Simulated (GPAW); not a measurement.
# Cu K ELNES/XANES of RbCu4S3 (P4/mmm) from DFT

What does one-electron theory with a core hole give for the Cu K edge of RbCu4S3 (P4/mmm)?

Method: X-ray absorption from dipole matrix elements to empty bands, plane-wave PAW LDA, in GPAW 26.7.0.

### Step 1. Starting point

It takes space group P4/mmm (No. 123, tetragonal). The conventional cell has a = 3.875 Å, b = 3.875 Å, c = 9.497 Å, α = 90.00°, β = 90.00°, γ = 90.00°. Nearest to Rb lie 8 S at 3.41 Å. Nearest to Cu lie 4 S at 2.29 to 2.45 Å. S has 8 Cu at 2.45 Å nearest. S has 4 Cu at 2.29 Å and 4 Rb at 3.41 Å nearest. Farther neighbours and most contacts between anions are not listed.

As a file:

```
Rb Cu S
1.0
     3.87509    0.00000    0.00000
     0.00000    3.87509    0.00000
     0.00000    0.00000    9.49675
Rb Cu S
1 4 3
Direct
  0.00000 0.00000 0.50000
  0.50000 0.00000 0.84261
  0.50000 0.00000 0.15739
  0.00000 0.50000 0.84261
  0.00000 0.50000 0.15739
  0.00000 0.00000 0.00000
  0.50000 0.50000 0.71430
  0.50000 0.50000 0.28570
```

### Step 2. The field without a hole

The ground state comes first: it tells whether the system has a gap, which decides how the excited electron is treated.

scf.py reads:

```python
import numpy as np
from ase import Atoms
from ase.parallel import parprint, paropen
from gpaw import GPAW, PW, FermiDirac, Mixer, MixerDif, setup_paths
from gpaw.test import gen
setup_paths.insert(0, '.')
gen('Cu', name='nch1s', xcname='LDA', corehole=(1, 0, 0), write_xml=True)
from gpaw.mpi import world
world.barrier()

atoms = Atoms('RbCu4S3',
    cell=[[3.87508514, 0, 0],
     [0, 3.87508514, 0],
     [0, 0, 9.49674759]],
    scaled_positions=[[0, 0, 0.5],
     [0.5, 0, 0.84261012],
     [0.5, 0, 0.15738988],
     [0, 0.5, 0.84261012],
     [0, 0.5, 0.15738988],
     [0, 0, 0],
     [0.5, 0.5, 0.71430007],
     [0.5, 0.5, 0.28569993]],
    pbc=True)
atoms.calc = calc = GPAW(legacy_gpaw=True, mode=PW(430, force_complex_dtype=True), xc='LDA', setups={1: 'nch1s'},
    kpts={'size': (7, 7, 3), 'gamma': True}, occupations=FermiDirac(0.05),
    charge=0, mixer=Mixer(0.1, 5, 50), maxiter=150,
    convergence={'density': 0.0001, 'eigenstates': 1e-6}, txt='scf.txt')
energy = atoms.get_potential_energy() + calc.get_reference_energy()
ef = calc.get_fermi_level()
out = dict(energy=energy, fermi=ef, forces=atoms.get_forces().tolist())
parprint(f'all-electron energy {energy:.4f} eV, Fermi level {ef:.4f} eV')
ev = np.array([[calc.get_eigenvalues(k, s) for k in range(len(calc.get_ibz_k_points()))] for s in range(calc.get_number_of_spins())])
out['homo'], out['lumo'], out['counts'] = ev[ev < ef].max(), ev[ev > ef].min(), sorted(set((ev < ef).sum((0, 2)).tolist()))
out['filled'] = (ev[:, 0] < ef).sum(1).tolist()
import json
with paropen('out.json', 'w') as f:
    json.dump(out, f)
```

Command:

```
$ OMP_NUM_THREADS=1 mpirun -n 2 gpaw python scf.py
```

Numbers of over 12 decimals in the logs are rounded to 6 here.

Output:

```text
Input parameters:
  convergence: {density: 0.0001,
                eigenstates: 1e-06}
  kpts: {gamma: True,
         size: (7, 7, 3)}
  maxiter: 150
  mixer: {backend: pulay,
          beta: 0.1,
          method: separate,
          nmaxold: 5,
          weight: 50}
  mode: {ecut: 430.0,
         force_complex_dtype: True,
         name: pw}
  occupations: {fixmagmom: False,
                name: fermi-dirac,
                width: 0.05}
  setups: {1: nch1s}

Initialize ...

[... PAW data sets ...]

Reference energy: -293284.896736  # eV

Spin-paired calculation

[... convergence settings ...]
Symmetries present (total): 4
  [... symmetry matrices ...]

147 k-points: 7 x 7 x 3 Monkhorst-Pack grid
32 k-points in the irreducible part of the Brillouin zone
       k-points in crystal coordinates                weights
   0:     0.00000000    0.00000000    0.00000000          1/147
   1:     0.00000000    0.00000000    0.33333333          2/147
   2:     0.00000000    0.14285714    0.00000000          2/147
   3:     0.00000000    0.14285714    0.33333333          4/147
   4:     0.00000000    0.28571429    0.00000000          2/147
   5:     0.00000000    0.28571429    0.33333333          4/147
   6:     0.00000000    0.42857143    0.00000000          2/147
   7:     0.00000000    0.42857143    0.33333333          4/147
   8:     0.14285714    0.00000000    0.00000000          2/147
   9:     0.14285714    0.00000000    0.33333333          4/147
          ...
  31:     0.42857143    0.42857143    0.33333333          8/147

Wave functions: Plane wave expansion
  Cutoff energy: 430.000 eV
  Number of coefficients (min, max): 2850, 2945
  Pulay-stress correction: 0.000000 eV/Ang^3 (de/decut=0.000000)
  Using FFTW library
  Wavefunction extrapolation:
    Improved wavefunction reuse through dual PAW basis

Occupation numbers: Fermi-Dirac:
  width: 0.0500  # eV

Eigensolver
   Davidson(niter=2)

Densities:
  Coarse grid: 20*20*48 grid
  Fine grid: 40*40*96 grid
  Total Charge: 0.000000

Density mixing:
  Method: separate
  Backend: pulay
  Linear mixing parameter: 0.1
  old densities: 5
  Width of damping distribution: 1.1
  Damping of long wavelength oscillations: 50

[... Hamiltonian set-up ...]
Number of atoms: 8
Number of atomic orbitals: 53
Number of bands in calculation: 47
Number of valence electrons: 71
Bands to converge: occupied

... initialized

Initializing position-dependent things.

Density initialized from atomic densities
Creating initial wave functions:
  47 bands from LCAO basis set

Positions:
   0 Rb     0.000000    0.000000    4.748374    ( 0.0000,  0.0000,  0.0000)
   1 Cu     1.937543    0.000000    8.002056    ( 0.0000,  0.0000,  0.0000)
   2 Cu     1.937543    0.000000    1.494692    ( 0.0000,  0.0000,  0.0000)
   3 Cu     0.000000    1.937543    8.002056    ( 0.0000,  0.0000,  0.0000)
   4 Cu     0.000000    1.937543    1.494692    ( 0.0000,  0.0000,  0.0000)
   5 S      0.000000    0.000000    0.000000    ( 0.0000,  0.0000,  0.0000)
   6 S      1.937543    1.937543    6.783527    ( 0.0000,  0.0000,  0.0000)
   7 S      1.937543    1.937543    2.713220    ( 0.0000,  0.0000,  0.0000)

Unit cell:
           periodic     x           y           z      points  spacing
  1. axis:    yes    3.875085    0.000000    0.000000    20     0.1938
  2. axis:    yes    0.000000    3.875085    0.000000    20     0.1938
  3. axis:    yes    0.000000    0.000000    9.496748    48     0.1978

  Lengths:   3.875085   3.875085   9.496748
  Angles:   90.000000  90.000000  90.000000

Effective grid spacing dv^(1/3) = 0.1951

iter:   1   -40.848878
iter:   2   -38.317468   -0.88  -1.31
iter:   3   -37.265012   -0.84  -1.44
iter:   4   -37.153915   -2.39  -1.65
iter:   5   -37.031605   -1.94  -1.68
iter:   6   -37.023859   -2.61  -2.09
iter:   7   -37.035356c  -2.42  -2.28
iter:   8   -37.016179c  -2.26  -2.49
iter:   9   -37.003868c  -3.44  -2.65
iter:  10   -37.004191c  -4.03  -3.24
iter:  11   -37.003807c  -4.81  -3.29
iter:  12   -37.003775c  -5.63  -3.59
iter:  13   -37.003767c  -6.32c -3.75
iter:  14   -37.003768c  -7.16c -4.09c

Converged after 14 iterations.

Dipole moment: (0.000000, 0.000000, -0.000000) |e|*Ang

Energy contributions relative to reference atoms: (reference = -293284.896736)

Kinetic:        -13.593268
Potential:       +7.302118
External:        +0.000000
XC:             -31.159579
Entropy (-ST):   -0.034701
Local:           +0.464312
SIC:             +0.000000
--------------------------
Free energy:    -37.021119
Extrapolated:   -37.003768

Showing only first 2 kpts
 Kpt  Band  Eigenvalues  Occupancy
  0    33      6.05796    0.00269
  0    34      6.20689    0.00014
  0    35      6.20689    0.00014
  0    36      6.83888    0.00000

  1    33      5.59015    1.87923
  1    34      6.19457    0.00018
  1    35      6.19457    0.00018
  1    36      7.53459    0.00000

Fermi level: 5.72739

No gap
No difference between direct/indirect transitions

Forces in eV/Ang:
  0 Rb    0.00000    0.00000    0.00000
  1 Cu    0.00000    0.00000    0.04684
  2 Cu    0.00000    0.00000   -0.04684
  3 Cu    0.00000    0.00000    0.04685
  4 Cu    0.00000    0.00000   -0.04684
  5 S     0.00000    0.00000   -0.00000
  6 S     0.00000    0.00000    0.30330
  7 S     0.00000    0.00000   -0.30330
Scalar-relativistic atomic LDA calculation for Cu (Copper, Z=29)
Core hole in 1s state (1s occupation: 2.0)
600 radial gridpoints.
|------------------------------------------------|
|------------------------------------------------|
[... the atom generator's iteration count ...]

Energy contributions:
-------------------------
Kinetic:    +1675.285700
XC:           -64.895881
Potential:  -3262.312180
-------------------------
Total:      -1651.922361

state      eigenvalue         ekin         rmax
-----------------------------------------------
1s^2.0 :  -324.467727   418.664247        0.034
2s^2.0 :   -38.956231    78.634526        0.197
2p^6.0 :   -33.679353    76.825479        0.158
3s^2.0 :    -4.193271    17.288793        0.614
3p^6.0 :    -2.647366    15.189343        0.619
3d^10.0:    -0.195673     9.285239        0.600
4s^1.0 :    -0.178486     1.169252        2.257
4p^0.0 :    -0.028757     0.396770        3.504
-----------------------------------------------
(units: Bohr and Hartree)

Generating PAW setup
Kinetic energy of the core from tauc = 1596.294566
Cutoffs:
rc(s)=2.200
rc(p)=2.200
rc(d)=2.000
rc(vbar)=1.800
rc(comp)=2.000
rc(nct)=2.200

Kinetic energy of the core states: 1581.264061
Charge: 0.0
Core electrons: 18.0
Valence electrons: 11.0
Pseudo-core charge: 0.387458
Shape function alpha=2.500
Pseudo-electron charge 4.216968
state    eigenvalue         norm
--------------------------------
4s(1) :    -0.178486     1.057125
*s    :     0.821514
4p(0) :    -0.028757     1.001617
*p    :     0.971243
3d(10):    -0.195673     0.277238
*d    :     0.804327
--------------------------------

Diagonalizing with gridspacing h=0.050

state   all-electron     PAW
-------------------------------
4s:      -0.178486    -0.178572
4p:      -0.028757    -0.028678
3d:      -0.195673    -0.196155
*f:                    0.071609
-------------------------------
all-electron energy -293321.9005 eV, Fermi level 5.7274 eV
```

The job ended after 36 s (2 MPI ranks of Arm Neoverse V2, shared host; peak memory 0.27 GiB).

The mesh shows no gap, so the system is treated as a metal and the core electron is put at the Fermi level (neutral cell).

### Step 3. Reference energy of the supercell

The photon energy needs a difference of total energies, so the cell and mesh of the coming hole run are first run without a hole.

Edit scf.py of step 2 so:

```diff
@@ -10,17 +10,25 @@
 
-atoms = Atoms('RbCu4S3',
-    cell=[[3.87508514, 0, 0],
-     [0, 3.87508514, 0],
-     [0, 0, 9.49674759]],
-    scaled_positions=[[0, 0, 0.5],
-     [0.5, 0, 0.84261012],
-     [0.5, 0, 0.15738988],
-     [0, 0.5, 0.84261012],
-     [0, 0.5, 0.15738988],
+atoms = Atoms('Rb2Cu8S6',
+    cell=[[-3.87508514, 3.87508514, 0],
+     [-3.87508514, -3.87508514, 0],
+     [3.87508514, 0, 9.49674759]],
+    scaled_positions=[[0.25, 0.25, 0.5],
+     [0.75, 0.75, 0.5],
+     [0.17130506, 0.17130506, 0.84261012],
+     [0.67130506, 0.67130506, 0.84261012],
+     [0.82869494, 0.82869494, 0.15738988],
+     [0.32869494, 0.32869494, 0.15738988],
+     [0.67130506, 0.17130506, 0.84261012],
+     [0.17130506, 0.67130506, 0.84261012],
+     [0.32869494, 0.82869494, 0.15738988],
+     [0.82869494, 0.32869494, 0.15738988],
      [0, 0, 0],
-     [0.5, 0.5, 0.71430007],
-     [0.5, 0.5, 0.28569993]],
+     [0.5, 0.5, 0],
+     [0.35715003, 0.85715003, 0.71430007],
+     [0.85715003, 0.35715003, 0.71430007],
+     [0.14284996, 0.64284997, 0.28569993],
+     [0.64284997, 0.14284996, 0.28569993]],
     pbc=True)
-atoms.calc = calc = GPAW(legacy_gpaw=True, mode=PW(430, force_complex_dtype=True), xc='LDA', setups={1: 'nch1s'},
-    kpts={'size': (7, 7, 3), 'gamma': True}, occupations=FermiDirac(0.05),
+atoms.calc = calc = GPAW(legacy_gpaw=True, mode=PW(430, force_complex_dtype=True), xc='LDA', setups={2: 'nch1s'},
+    kpts={'size': (3, 3, 3), 'gamma': True}, occupations=FermiDirac(0.1),
     charge=0, mixer=Mixer(0.1, 5, 50), maxiter=150,
```

Output:

```text
Input parameters:
  convergence: {density: 0.0001,
                eigenstates: 1e-06}
  kpts: {gamma: True,
         size: (3, 3, 3)}
  maxiter: 150
  mixer: {backend: pulay,
          beta: 0.1,
          method: separate,
          nmaxold: 5,
          weight: 50}
  mode: {ecut: 430.0,
         force_complex_dtype: True,
         name: pw}
  occupations: {fixmagmom: False,
                name: fermi-dirac,
[...]
*s    :     0.821514
4p(0) :    -0.028757     1.001617
*p    :     0.971243
3d(10):    -0.195673     0.277238
*d    :     0.804327
--------------------------------

Diagonalizing with gridspacing h=0.050

state   all-electron     PAW
-------------------------------
4s:      -0.178486    -0.178572
4p:      -0.028757    -0.028678
3d:      -0.195673    -0.196155
*f:                    0.071609
-------------------------------
all-electron energy -586643.8007 eV, Fermi level 5.7951 eV
[key lines of the parts left out:]
Converged after 16 iterations.
Dipole moment: (0.000001, 0.000000, -0.000000) |e|*Ang
Free energy:    -74.133554
Fermi level: 5.79514
```

Run time: 80 s. Hardware: 2 MPI ranks; peak memory 0.35 GiB.

Reference energy: -586643.801 eV with the cores included.

(Continued in part 2 of 2.)

[Banner, clock and machine lines of the logs are left out without a mark of their own.]

[Logs are printed without paths, hosts, clocks, repeated set-up lines and the standing remarks that a program may print on its own settings, such as how far it seeks lower states.]

[Hosts, paths, dates, database ids (printed as entryN), source tags and the programs' standing remarks are cut or masked in the printed files.]

[Lists of maxima count a maximum above −3 eV only where it reaches 4 % of the highest in the window and stands out from its surroundings by 2 % of it (1.5 % where it reaches 55 %); shoulders and weaker maxima are passed over, and of the rest the first, up to two pre-edge ones and the few strongest are named.]
